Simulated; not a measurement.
ZnCdTeSe (zincblende [001] superlattice), computed twice by G0W0.

The cell holds 12 atoms: 3 Cd, 3 Se, 3 Zn and 3 Te. Cell: a = 4.249 Å, b = 4.236 Å, c = 17.996 Å, α = 90.0°, β = 90.0°, γ = 90.0°. It derives from CdSe. Regions: CdSe, 6 atoms (3 Cd and 3 Se); ZnTe, 6 atoms (3 Zn and 3 Te). The structure's axis is c.

```xyz
12
Lattice="4.2493 0.0000 0.0000 0.0000 4.2361 0.0000 0.0000 0.0000 17.9960" Properties=species:S:1:pos:R:3 pbc="T T T"
Cd    0.0000    0.0000    0.8417
Se    2.1246    0.0000    2.3453
Cd    2.1246    2.1180    3.8590
Se    0.0000    2.1180    5.3559
Cd    0.0000    0.0000    6.8662
Se    2.1246    0.0000    8.3747
Zn    2.1246    2.1180    9.6381
Te    0.0000    2.1180   11.1218
Zn    0.0000    0.0000   12.6165
Te    2.1246    0.0000   14.1088
Zn    2.1246    2.1180   15.6099
Te    0.0000    2.1180   17.0894
```

The structure was relaxed with LDA. The runs that relaxed it are not among those shown. Spin-orbit coupling is left out unless a run names it. PAW set soft_2, made with PBE.

The first (start LDA, 4×4×2 mesh, 966 empty bands, screening to 120 eV; 1 × NVIDIA H100 80GB HBM3 (shared by 6 runs) with 3 threads of AMD EPYC 7R13 (Zen 3), shared host) gave, on its mesh: starting gap 0.51 eV, G0W0 gap 1.33 eV, RPA ε∞ (mean) 19.91, 3.4 min.

The second changes empty bands from 966 to 244 and screening cutoff (eV) from 120.0 to 48. What does it give?

It gave: starting gap 0.51 eV, G0W0 gap 1.52 eV, RPA ε∞ (mean) 19.96, 46 s. The G0W0 gap moves by +0.19 eV, +0.00 eV from the start and +0.19 eV from the correction. Σc changes by +0.41 eV at the valence top and +0.60 eV at the conduction bottom, and Σx − Vxc between them by +0.00 eV.

Limits: not at the basis limit; no spin-orbit coupling; coarse k mesh.

[Paths, hosts, dates, memory and timing lines, banners, echoed tables and standing remarks are left out of the program output.]

[Logs are printed without paths, hosts, clocks, repeated set-up lines and the standing remarks that a program may print on its own settings, such as how far it seeks lower states.]

[Runs of the session that timed out or met a known fault of the program may be left out.]

[Cells called generated may have been cut or substituted from an entry of the Crystallography Open Database or the Materials Project.]

[Hosts, paths, dates, database ids (printed as entryN), source tags and the programs' standing remarks are cut or masked in the printed files.]
